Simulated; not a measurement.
# Calculated records

### Structural relaxation of random fluorite-type (Ti, Ce, Zr, Sn, Hf)O2 solid solution (96 atoms)

The cell holds 96 atoms: 6 Ce, 64 O, 6 Hf, 8 Ti, 6 Sn and 6 Zr. Its edges and angles: a = 10.180 Å, b = 10.180 Å, c = 10.180 Å, α = 90.0°, β = 90.0°, γ = 90.0°. It derives from TiO2 and CeO2, HfO2, ZrO2 and SnO2. fluorite-type lattice (a = 5.09 A, the mean of the end members), 2 x 2 x 2 cells, metal sites filled at random with 8 Ti, 6 Ce, 6 Zr, 6 Sn, 6 Hf, displaced by a Gaussian of 0.02 A; then relaxed.

```
method                                           : Kohn-Sham DFT, LDA, PAW (set soft_2), plane waves
program                                          : unnamed code
settings of one run                              : cutoff 420 eV, 1×1×1 k-mesh, fixed occupations
cost                                             : 3 runs, 9.8 min in all on 4 threads of Arm Neoverse V1, shared host (the runs of this entry)
notes                                            : One k-point samples the zone, so gaps and level spacings can miss the band edges. The title names the fluorite type, whose metal atoms have 8 neighbours, but here they have 7.1 on average by the page’s cutoffs, so the cell has left that structure. The host structure and its lattice constant were typed by rule, without a check against the phase diagram. The main run has no spin polarisation, so moments on Ce can’t form in it, and no Hubbard term. No spin–orbit coupling is included, so levels derived from the heavy atoms are approximate.
energy change in the relaxation                  : -194.4 meV/atom
r.m.s. displacement                              : 0.456 Å
largest displacement                             : 0.938 Å
free energy per atom                             : -2565.1776 eV/atom
density                                          : 7.206 g/cm³
pressure                                         : 1.562 GPa
r.m.s. force component                           : 0.00409 eV/Å
spacing of highest filled and lowest empty level : 1.954 eV
wall time of the 3 DFT runs                      : 9.8 min
```

Relaxation lowers the energy by 194 meV/atom and moves atoms by 0.46 Å r.m.s.; the r.m.s. force component goes from 0.84 to 0.0041 eV/Å, the pressure goes from -6.1 to 1.6 GPa, and the gap from 1.22 to 1.95 eV. By the final cutoffs 30 of 256 bonded pairs parted and 0 joined. First to last step the energy falls by 18.666 eV; the largest move, 0.94 Å, is that of O23.

[Logs are printed without paths, hosts, clocks, repeated set-up lines and the standing remarks that a program may print on its own settings, such as how far it seeks lower states.]

[Hosts, paths, dates, database ids (printed as entryN), source tags and the programs' standing remarks are cut or masked in the printed files.]
